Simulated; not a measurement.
## H on Al(110), hollow start, 2x2 cell: photoemission fingerprints

Aim: how the adsorbate changes the work function, the valence spectrum and the core levels in H on Al(110), hollow start, 2x2 cell.

Program: an electronic-structure code. Level of theory: DFT, PBE, plane-wave PAW, default files, scalar-relativistic. Results are calculated unless marked as measured.

This is a report of a sequence of runs, with most program output left out.

### Step 1. Starting point

The cell holds 5 atoms: 5 Al. Its edges and angles: a = 4.040 Å, b = 2.857 Å, c = 20.713 Å, α = 90.0°, β = 90.0°, γ = 90.0°. It derives from Al. Vacuum lies along c.

### Step 2. The clean face

The clean face is the reference for what the added atoms change.

File input.yaml:

```yaml
crystal:
  lattice:
    - [4.04, 0.0, 0.0]
    - [0.0, 2.856711396, 0.0]
    - [0.0, 0.0, 20.713422792]
  atoms:
    - { symbol: Al, position: [0.0, 0.0, 0.637915951] }
    - { symbol: Al, position: [0.5, 0.5, 0.568957975] }
    - { symbol: Al, position: [0.0, 0.0, 0.5] }
    - { symbol: Al, position: [0.5, 0.5, 0.431042025] }
    - { symbol: Al, position: [0.0, 0.0, 0.362084049] }
kpoints:
  mp_grid: { grid: [10, 14, 1] }
scf:
  occupations: { method: fermi_dirac, width: 0.05 }
  n_extra_bands: 12
hamiltonian:
  xc: pbe
  pseudopotentials: { kind: paw }
output:
  forces: true
  write_potential: true
  volumetric_format: []
  dos:
    projected: true
    de: 0.05
    e_range: [-30, 12]
    method: { smearing: { sigma: 0.1, scheme: gaussian } }
efield:
  axis: 3
  dipole_correction: true
relax:
  f_tol: 0.03
  max_steps: 50
  constraints: [{ sites: [2, 3, 4] }]
```

Run with:

```bash
$ dft run input.yaml --threads 4 --pin off --max-ram 12288MiB --backend cpu --events-out ev --progress --plain --runs-dir out
```

Run time: 14 s. Hardware: 4 threads of Arm Neoverse V1, shared host; peak memory 0.57 GiB.

The steps of the relaxation:

```csv
step,energy less that of the first step (eV),largest force component (eV/Å)
1,0.0000,0.2312
2,-0.0078,0.0722
3,-0.0094,0.0092
```

Forces are held to the 4 operations that the run works with; a distortion that breaks them can't arise in this run.

The atoms that moved most (Å):

```csv
atom,dx,dy,dz,length
Al1,0.000,0.000,-0.080,0.080
Al2,0.000,0.000,-0.008,0.008
```

Numbers from this step:

- free energy: -2686.1293 eV
- energy at zero smearing: -2686.1239 eV
- smearing term TS: 0.01087 eV
- Fermi energy: 0.2541 eV
- symmetry operations: 4
- zero of energy: Fermi level
- share of occupied states in no projected shell: 0.0158 of the occupied states in the window
- DOS at the Fermi level: 1.192 states/eV/cell
- work function, upper face: 3.951 eV
- work function, lower face: 3.938 eV

The planar mean, electrostatic potential oscillates, so the rows of the table below give means over windows of 0.5 Å about each position, cut where the curve ends. Its maxima inside the range that stand out by 2 % of the span (Å: eV): 8.92: -4.24, 10.36: -4.28, 11.80: -4.38. Its minima: 8.20: -5.26, 9.64: -5.28, 11.08: -5.35, 12.51: -5.78.

From the Fermi level. Table of planar mean, electrostatic potential by z; means over each step:

```csv
z (Å),"planar mean, electrostatic potential (eV)"
0.0,3.94
0.5,3.94
1.0,3.94
1.5,3.94
2.0,3.94
2.5,3.94
3.0,3.94
3.5,3.94
4.0,3.93
4.5,3.91
5.0,3.86
5.5,3.67
6.0,3.02
6.5,1.09
7.0,-2.34
7.5,-3.79
8.0,-4.88
8.5,-4.82
9.0,-4.36
9.5,-5.04
10.0,-4.74
10.5,-4.46
11.0,-5.16
11.5,-4.66
12.0,-4.77
12.5,-5.55
13.0,-4.29
13.5,-2.93
14.0,0.140
14.5,2.72
15.0,3.57
15.5,3.84
16.0,3.92
16.5,3.94
17.0,3.95
17.5,3.95
18.0,3.95
18.5,3.95
19.0,3.95
19.5,3.95
20.0,3.95
20.5,3.95
```

The spectra weight each projected shell by its atomic cross section (Dirac–Hartree–Slater) and angular factor, for linear light with the analyser at 0° from the polarisation. Broadening, on top of any smearing of the DOS itself: a Gaussian of 0.6 eV and a Lorentzian of 0.05 eV plus 0.03 times the binding energy (full widths), Fermi edge at 20 K. Each atom is damped by exp[−depth/(λ cos θ)], θ = 75° from the normal, λ from the universal curve. Curves are cut 10 eV under the photon energy, above any shell that the free atom's threshold puts out of reach, or at the lower edge of the window: 11.2 eV at 21.2 eV, 12.4 eV at 40.8 eV, 12.4 eV at 250 eV, 12.4 eV at 1486.7 eV and 12.4 eV at 9251.7 eV. Dipole terms alone, which is rough above 3 keV; no background, satellites or final-state effects.

Share of each shell in the spectrum's area (%), by photon energy:

```csv
shell,21.2 eV,40.8 eV,250 eV,1486.7 eV,9251.7 eV
Al 3s,82.3,55.9,55.5,87.5,98.4
Al 3p,17.7,44.1,44.5,12.5,1.6
```

The DOS rests on a finite mesh, so a small value at the Fermi level is uncertain. At the Fermi level the DOS is 1.19 states/eV a cell, and on the broadened curves Al 3p holds 66 % of the total there.

### Step 3. Relaxation

System of this step: Al20H3. The cell holds 23 atoms: 3 H and 20 Al. Cell: a = 8.080 Å, b = 5.713 Å, c = 21.563 Å, α = 90.0°, β = 90.0°, γ = 90.0°. It derives from Al. How the cell was made: adsorbate; added: H; site: hollow; coverage 0.75 monolayer; cell: 2x2; on one face. Regions: ad, 3 atoms (3 H); L1, 4 atoms (4 Al); L2, 4 atoms (4 Al); L3, 4 atoms (4 Al); rest, 8 atoms (8 Al). Vacuum lies along c.

Levels and vacuum steps follow bond lengths, so the atoms are relaxed first. 12 atoms are held to stand for the bulk. A dipole correction cancels the field between unlike faces.

File input.yaml:

```yaml
crystal:
  lattice:
    - [8.08, 0.0, 0.0]
    - [0.0, 5.713422792, 0.0]
    - [0.0, 0.0, 21.563422792]
  atoms:
    - { symbol: H, position: [0.25115957, 0.25, 0.652188798] }
    - { symbol: H, position: [0.751045853, 0.75, 0.652188798] }
    - { symbol: H, position: [0.25187068, 0.75, 0.652188798] }
    - { symbol: Al, position: [0.0, 0.0, 0.612770195] }
    - { symbol: Al, position: [0.5, 0.0, 0.612770195] }
    - { symbol: Al, position: [0.0, 0.5, 0.612770195] }
    - { symbol: Al, position: [0.5, 0.5, 0.612770195] }
    - { symbol: Al, position: [0.25, 0.25, 0.546530447] }
    - { symbol: Al, position: [0.75, 0.25, 0.546530447] }
    - { symbol: Al, position: [0.25, 0.75, 0.546530447] }
    - { symbol: Al, position: [0.75, 0.75, 0.546530447] }
    - { symbol: Al, position: [0.0, 0.0, 0.480290699] }
    - { symbol: Al, position: [0.5, 0.0, 0.480290699] }
    - { symbol: Al, position: [0.0, 0.5, 0.480290699] }
    - { symbol: Al, position: [0.5, 0.5, 0.480290699] }
    - { symbol: Al, position: [0.25, 0.25, 0.41405095] }
    - { symbol: Al, position: [0.75, 0.25, 0.41405095] }
    - { symbol: Al, position: [0.25, 0.75, 0.41405095] }
    - { symbol: Al, position: [0.75, 0.75, 0.41405095] }
    - { symbol: Al, position: [0.0, 0.0, 0.347811202] }
    - { symbol: Al, position: [0.5, 0.0, 0.347811202] }
    - { symbol: Al, position: [0.0, 0.5, 0.347811202] }
    - { symbol: Al, position: [0.5, 0.5, 0.347811202] }
kpoints:
  mp_grid: { grid: [4, 6, 1] }
scf:
  occupations: { method: fermi_dirac, width: 0.05 }
  n_extra_bands: 17
hamiltonian:
  xc: pbe
  pseudopotentials: { kind: paw }
output:
  forces: true
  write_potential: true
  volumetric_format: []
efield:
  axis: 3
  dipole_correction: true
relax:
  f_tol: 0.03
  max_steps: 45
  constraints: [{ sites: [11, 12, 13, 14, 15, 16, 17, 18, 19, 20, 21, 22] }]
```

It took 4.3 min on 4 threads; peak memory 1.5 GiB.

The steps of the relaxation:

```csv
step,energy less that of the first step (eV),largest force component (eV/Å)
1,0.0000,0.8066
2,-0.4232,0.6140
3,-0.6644,0.2432
4,-0.7519,0.2915
5,-0.8667,0.4387
6,-1.0217,0.3854
7,-1.1990,0.3764
8,-1.3306,0.2154
9,-1.4231,0.1016
10,-1.4932,0.1148
11,-1.5740,0.2031
12,-1.6786,0.2870
13,-1.7874,0.3107
14,-1.9020,0.2132
15,-1.9893,0.1528
16,-2.0633,0.1675
17,-2.1140,0.1032
18,-2.1481,0.0716
19,-2.1652,0.0375
20,-2.1689,0.0509
21,-2.1723,0.0187
22,-2.1728,0.0159
```

The run keeps the 2 symmetry operations that it works with, so distortions that break them were not tested.

The atoms that moved most (Å):

```csv
atom,dx,dy,dz,length
H3,2.007,0.000,0.250,2.022
H2,2.003,0.000,0.266,2.021
H1,1.981,0.000,0.347,2.012
Al4,-0.002,-0.007,-0.051,0.051
Al6,-0.002,0.007,-0.051,0.051
Al9,-0.026,0.000,0.029,0.039
Al7,-0.007,-0.031,0.012,0.033
Al5,-0.007,0.031,0.012,0.033
```

This step gave:

```yaml
free_energy: -10791.3879 eV
energy_at_zero_smearing: -10791.3463 eV
smearing_term_ts: 0.08325 eV
fermi_energy: 0.04561 eV
symmetry_operations: 2
work_function_upper_face: 4.092 eV
work_function_lower_face: 4.054 eV
```

The relaxation ends 94 meV an atom lower, with a largest force component of 0.016 eV/Å on the free atoms. For the work function, upper face, step 2 gave 3.95 eV; this run, with 23 atoms, gives 4.09 eV (+4 %).

### Step 4. Layer-resolved bands, DOS and potential

This is the main run. States are solved along the surface zone's path and weighed by where they lie along the normal, since photoemission sees the top layers. The cell holds 4 small cells, so the bands are unfolded.

File input.yaml:

```yaml
crystal:
  lattice:
    - [8.08, 0.0, 0.0]
    - [0.0, 5.713422792, 0.0]
    - [0.0, 0.0, 21.563422792]
  atoms:
    - { symbol: H, position: [0.4963928595, 0.25, 0.6682774876] }
    - { symbol: H, position: [0.9989469462, 0.75, 0.6645475211] }
    - { symbol: H, position: [0.5002054225, 0.75, 0.6637903035] }
    - { symbol: Al, position: [-0.0002939422, -0.0012397432, 0.6104152781] }
    - { symbol: Al, position: [0.4991783229, 0.0053472567, 0.6133140902] }
    - { symbol: Al, position: [-0.0002939422, 0.5012397432, 0.6104152781] }
    - { symbol: Al, position: [0.4991783229, 0.4946527433, 0.6133140902] }
    - { symbol: Al, position: [0.2521515374, 0.25, 0.5472632442] }
    - { symbol: Al, position: [0.7467356765, 0.25, 0.5478863044] }
    - { symbol: Al, position: [0.2503414001, 0.75, 0.5460446555] }
    - { symbol: Al, position: [0.7494937577, 0.75, 0.545839242] }
    - { symbol: Al, position: [0.0, 0.0, 0.480290699] }
    - { symbol: Al, position: [0.5, 0.0, 0.480290699] }
    - { symbol: Al, position: [0.0, 0.5, 0.480290699] }
    - { symbol: Al, position: [0.5, 0.5, 0.480290699] }
    - { symbol: Al, position: [0.25, 0.25, 0.41405095] }
    - { symbol: Al, position: [0.75, 0.25, 0.41405095] }
    - { symbol: Al, position: [0.25, 0.75, 0.41405095] }
    - { symbol: Al, position: [0.75, 0.75, 0.41405095] }
    - { symbol: Al, position: [0.0, 0.0, 0.347811202] }
    - { symbol: Al, position: [0.5, 0.0, 0.347811202] }
    - { symbol: Al, position: [0.0, 0.5, 0.347811202] }
    - { symbol: Al, position: [0.5, 0.5, 0.347811202] }
kpoints:
  mp_grid: { grid: [6, 8, 1] }
scf:
  occupations: { method: fermi_dirac, width: 0.05 }
  n_extra_bands: 25
hamiltonian:
  xc: pbe
  pseudopotentials: { kind: paw }
output:
  forces: true
  write_potential: true
  volumetric_format: []
  efg: { contact_densities: true }
  dos:
    projected:
      site_lists:
        adsorbate: [0, 1, 2]
        layer_1: [3, 4, 5, 6]
        layer_2: [7, 8, 9, 10]
        layer_3: [11, 12, 13, 14]
        other_layers: [15, 16, 17, 18, 19, 20, 21, 22]
    de: 0.05
    e_range: [-30, 12]
    method: { smearing: { sigma: 0.15, scheme: gaussian } }
  eigenstates:
    kpoints:
      - [0.0, 0.0, 0.0]
      - [-0.125, 0.0, 0.0]
      - [-0.25, 0.0, 0.0]
      - [-0.375, 0.0, 0.0]
      - [0.5, 0.0, 0.0]
      - [0.375, 0.0, 0.0]
      # [... 9 more points ...]
      - [0.0, -0.2, 0.0]
      - [0.0, -0.1, 0.0]
    e_range: [-8.0, 4.0]
    unfold:
      supercell_matrix: [[2, 0, 0], [0, 2, 0], [0, 0, 1]]
      layers:
        axis: 3
        edges: [0.162312, 0.43061, 0.43071, 0.570363, 0.570463, 0.853775]
efield:
  axis: 3
  dipole_correction: true
```

The job ended after 96 s (4 threads; peak memory 2.2 GiB; 6.2 min of CPU time).

Numbers from this step:

```
free energy                                    : -10791.2536 eV
energy at zero smearing                        : -10791.2013 eV
smearing term TS                               : 0.1046 eV
Fermi energy                                   : 0.05612 eV
share of occupied states in no projected shell : 0.0167 of the occupied states in the window
DOS at the Fermi level                         : 12.53 states/eV/cell
work function, upper face                      : 4.063 eV
work function, lower face                      : 4.067 eV
```

A(k,E), total over k along the path and E. Zero: Fermi level.

Ten even steps from '0' (0.0 eV⁻¹) to '9' (6.2 eV⁻¹), each cell a mean:
```
1021024212322024518100110023120342201
3410220011102433016633000000101013343
0111203000013231291441510001522240000
0000031133472210515032043012041000000
0000110422103014001502015422207500000
0002014222222354130013531452130420000
1220002000000510312273110132222133101
2100020200025243300003202313302001342
1112100045530131021113374003440000001
0000000211001402020002603230220000000
0000111111123110113330131312233000000
0002103033310010100000031131402410000
0120020200000001200011117336000131000
4300200000000002021111002613300003434
0111002000000110001100130190110000010
0000010000011000211123101412031000000
0002241222110000112111123104103210000
0220200000000011031111341100310232100
2112000000000110013455200000231002322
2111100000011000201100000000023200022
0021112222210002020000000000002222000
2200000000000020100000000000000231222
```
Columns: k along the path (Å⁻¹) from 0 to 3.75 (not evenly spaced); rows upwards: E (eV) from -7.7 to 3.7.

A(k,E), top over k along the path and E. Zero: Fermi level.

Values in eV⁻¹, 12 rows by 16 columns, each cell a mean:
```
0.50 0.34 0.51 0.52 0.54 0.50 0.66 0.48 0.72 0.32 0.11 0.31 0.28 0.37 0.58 0.49
0.18 0.22 0.38 0.18 0.33 0.68 0.33 0.61 0.45 0.47 0.25 0.13 0.71 0.39 0.13 0.18
0.04 0.16 0.27 0.60 0.49 0.36 0.37 0.26 0.24 0.47 0.81 0.61 0.47 0.63 0.04 0.04
0.33 0.24 0.32 0.20 0.20 0.39 0.58 0.29 0.49 0.48 0.30 0.85 0.52 0.29 0.51 0.33
0.25 0.24 0.12 0.26 0.41 0.34 0.41 0.41 0.22 0.49 0.75 0.29 0.41 0.07 0.08 0.26
0.03 0.09 0.22 0.31 0.23 0.25 0.20 0.33 0.50 0.41 0.32 0.39 0.35 0.18 0.03 0.03
0.11 0.25 0.29 0.18 0.15 0.06 0.15 0.16 0.13 0.14 0.32 0.43 0.21 0.37 0.23 0.08
0.46 0.17 0.12 0.05 0.05 0.14 0.20 0.20 0.14 0.15 0.36 0.38 0.32 0.07 0.34 0.48
0.05 0.22 0.29 0.19 0.24 0.16 0.12 0.25 0.33 0.37 0.25 0.29 0.25 0.30 0.06 0.03
0.26 0.18 0.08 0.12 0.06 0.07 0.21 0.36 0.36 0.41 0.46 0.43 0.38 0.24 0.30 0.24
0.31 0.30 0.12 0.04 0.12 0.30 0.14 0.24 0.38 0.27 0.12 0.05 0.31 0.33 0.20 0.30
0.26 0.14 0.28 0.38 0.27 0.07 0.36 0.14 0.04 0.01 0.02 0.03 0.06 0.35 0.39 0.38
```
Columns: k along the path (Å⁻¹) from 0 to 3.75 (not evenly spaced); rows upwards: E (eV) from -7.7 to 3.7.

A(k,E), middle over k along the path and E. Zero: Fermi level.

Values in eV⁻¹, 12 rows by 16 columns, each cell a mean:
```
0.30 0.32 0.35 0.15 0.42 0.32 0.72 0.98 0.92 0.25 0.12 0.30 0.27 0.31 0.47 0.33
0.14 0.17 0.50 0.11 0.35 0.69 0.41 1.23 0.55 0.44 0.24 0.12 0.60 0.43 0.33 0.12
0.03 0.16 0.35 0.59 0.52 0.44 0.56 0.72 0.91 0.51 0.68 0.55 0.37 0.92 0.04 0.03
0.30 0.22 0.53 0.26 0.24 0.74 0.77 0.45 0.74 0.51 0.29 0.68 0.45 0.68 0.50 0.30
0.25 0.22 0.11 0.75 0.94 0.83 0.80 0.27 0.18 1.00 0.64 0.27 0.69 0.11 0.08 0.25
0.03 0.08 0.18 0.32 0.29 0.78 0.37 0.30 0.41 0.75 0.63 0.47 0.76 0.21 0.03 0.03
0.12 0.25 0.32 0.64 0.59 0.12 0.30 0.17 0.12 0.19 1.08 0.73 0.59 0.44 0.26 0.08
0.53 0.21 0.33 0.14 0.05 0.13 0.37 0.22 0.21 0.20 0.65 1.30 0.43 0.08 0.38 0.56
0.07 0.26 0.56 0.19 0.24 0.18 0.14 0.42 0.35 0.38 0.61 1.23 0.40 0.36 0.06 0.04
0.33 0.35 0.18 0.13 0.06 0.06 0.14 0.47 0.25 0.87 0.76 0.18 0.67 0.31 0.38 0.28
0.33 0.46 0.09 0.03 0.08 0.19 0.10 0.35 1.19 0.48 0.03 0.01 0.58 0.46 0.22 0.36
0.32 0.26 0.18 0.24 0.18 0.05 0.21 0.40 0.02 0.01 0.01 0.01 0.04 0.81 0.44 0.19
```
Columns: k along the path (Å⁻¹) from 0 to 3.75 (not evenly spaced); rows upwards: E (eV) from -7.7 to 3.7.

A(k,E), bottom over k along the path and E. Zero: Fermi level.

Values in eV⁻¹, 12 rows by 16 columns, each cell a mean:
```
0.58 0.35 0.48 0.32 0.43 0.40 0.84 0.85 1.09 0.41 0.18 0.42 0.35 0.46 0.75 0.62
0.27 0.31 0.50 0.18 0.37 0.85 0.55 0.98 0.80 0.70 0.33 0.17 0.83 0.51 0.19 0.24
0.05 0.22 0.42 0.79 0.68 0.64 0.52 0.42 0.46 0.76 0.95 0.78 0.53 0.82 0.05 0.05
0.44 0.31 0.42 0.37 0.36 0.56 0.78 0.46 0.62 0.64 0.39 0.77 0.59 0.49 0.73 0.45
0.40 0.34 0.14 0.46 0.70 0.58 0.55 0.25 0.14 0.55 0.79 0.35 0.68 0.11 0.13 0.39
0.04 0.13 0.34 0.51 0.39 0.52 0.32 0.33 0.45 0.47 0.56 0.75 0.58 0.24 0.04 0.05
0.15 0.37 0.52 0.37 0.31 0.10 0.29 0.25 0.18 0.27 0.78 0.80 0.31 0.50 0.31 0.10
0.61 0.25 0.21 0.08 0.05 0.14 0.23 0.38 0.39 0.35 0.61 0.67 0.46 0.10 0.45 0.66
0.08 0.33 0.39 0.21 0.26 0.19 0.11 0.33 0.49 0.50 0.30 0.49 0.43 0.43 0.07 0.04
0.39 0.31 0.12 0.14 0.07 0.07 0.16 0.31 0.21 0.37 0.25 0.04 0.38 0.42 0.45 0.31
0.43 0.31 0.09 0.03 0.10 0.23 0.14 0.22 0.39 0.14 0.01 0.01 0.18 0.39 0.32 0.49
0.37 0.18 0.21 0.29 0.21 0.06 0.32 0.14 0.01 0.01 0.00 0.00 0.01 0.28 0.43 0.39
```
Columns: k along the path (Å⁻¹) from 0 to 3.75 (not evenly spaced); rows upwards: E (eV) from -7.7 to 3.7.

Peaks of A(k,E) at the labelled points: for each region the eleven nearest the zero at most, each over 6 % of that point's highest, less those above the energy where the solved bands run out; weight and spread sum the levels within three half widths or 0.3 eV, so near peaks share levels. Peaks of the spectral function, the first 40 of 176 rows:

```csv
point,weight on,E (eV),A (1/eV),weight near the peak,rms spread of levels (eV)
X,total,-4.08,0.662,0.092,0.005
X,total,-3.5,6.402,1.743,0.103
X,total,-3.32,4.686,1.621,0.09
X,total,-2.54,1.209,0.184,0.008
X,total,-0.5,3.315,0.504,0.021
X,total,-0.1,6.374,1.42,0.123
X,total,0.16,2.947,1.421,0.123
X,total,1.82,0.498,0.076,0.032
X,total,2.8,6.547,1.212,0.048
X,total,3.2,2.28,0.728,0.072
X,total,3.32,2.973,0.728,0.072
X,top,-5.72,1.609,0.254,0
X,top,-4.08,0.183,0.025,0.008
X,top,-3.5,2.025,0.498,0.098
X,top,-3.32,1.17,0.467,0.087
X,top,-2.54,0.385,0.059,0.01
X,top,-0.5,0.866,0.131,0.027
X,top,-0.1,1.94,0.435,0.123
X,top,0.16,0.91,0.435,0.124
X,top,2.8,2.48,0.431,0.04
X,top,3.2,0.648,0.231,0.071
X,top,3.32,1.014,0.231,0.072
X,middle,-3.5,2.058,0.577,0.105
X,middle,-3.32,1.602,0.535,0.09
X,middle,-2.54,0.359,0.055,0.01
X,middle,-0.5,0.817,0.123,0.024
X,middle,-0.1,2.019,0.414,0.114
X,middle,0.16,0.692,0.414,0.114
X,middle,1.82,0.138,0.021,0.027
X,middle,2.68,0.605,0.242,0.055
X,middle,2.8,1.185,0.242,0.055
X,middle,3.2,0.616,0.188,0.071
X,middle,3.32,0.733,0.188,0.072
X,bottom,-4.08,0.262,0.037,0
X,bottom,-3.5,2.317,0.668,0.106
X,bottom,-3.32,1.91,0.618,0.09
X,bottom,-2.54,0.464,0.07,0.002
X,bottom,-0.5,1.63,0.249,0.016
X,bottom,-0.1,2.413,0.571,0.128
X,bottom,0.16,1.343,0.571,0.128
```

The DOS has structure finer than the step of the table below, so its rows give means over 0.5 eV, whole bins alone (the curve runs from -12.4 to 3.67 eV). Peaks (eV: height): total -1.52: 9.35, -0.03: 12.9, 1.57: 12.3, 3.27: 14.7; Al 3p -2.33: 6.64, -0.12: 7.86, 1.57: 8.14, 3.27: 9.15; Al 3s -0.62: 2.91, -0.03: 4.05, 1.57: 2.93, 3.17: 2.95; H 1s -6.83: 0.760, -5.92: 0.747, -4.72: 0.698, -3.73: 0.511.

DOS against E, zero at the Fermi level; means over each step; values in states/eV/cell:

```csv
E (eV),total,Al 3p,Al 3s,H 1s
-11.5,0,0,0,0
-11.0,0.0186,0.00344,0.0147,4.0e-4
-10.5,1.30,0.361,0.912,0.0262
-10.0,2.00,0.870,1.09,0.0358
-9.5,2.08,1.12,0.921,0.0390
-9.0,3.33,1.75,1.41,0.153
-8.5,4.07,2.19,1.62,0.233
-8.0,4.54,2.55,1.67,0.299
-7.5,4.08,2.34,1.41,0.309
-7.0,5.73,3.23,1.91,0.551
-6.5,5.81,3.24,1.88,0.641
-6.0,6.15,3.43,1.99,0.668
-5.5,6.11,3.52,1.94,0.583
-5.0,6.47,3.87,2.06,0.474
-4.5,7.49,4.45,2.37,0.581
-4.0,6.23,4.04,1.78,0.335
-3.5,6.92,4.65,1.84,0.329
-3.0,7.98,5.44,2.13,0.266
-2.5,7.73,5.67,1.77,0.162
-2.0,7.72,5.57,1.81,0.185
-1.5,8.45,5.48,2.45,0.300
-1.0,8.16,5.30,2.39,0.202
-0.5,7.77,4.84,2.38,0.246
0.0,11.1,6.89,3.47,0.281
0.5,9.39,6.00,2.75,0.171
1.0,11.2,7.53,2.79,0.252
1.5,11.3,7.69,2.58,0.228
2.0,10.1,6.95,2.06,0.188
2.5,9.52,6.11,2.16,0.189
3.0,13.4,8.47,2.76,0.156
```

(Part 1 of 3 ends here.)

[Logs are printed without paths, hosts, clocks, repeated set-up lines and the standing remarks that a program may print on its own settings, such as how far it seeks lower states.]

[Hosts, paths, dates, database ids (printed as entryN), source tags and the programs' standing remarks are cut or masked in the printed files.]

[Maps of the electrostatic potential energy from the program leave out the sawtooth potential of an applied field or a dipole correction, so their vacuum need not be flat; work functions include it.]
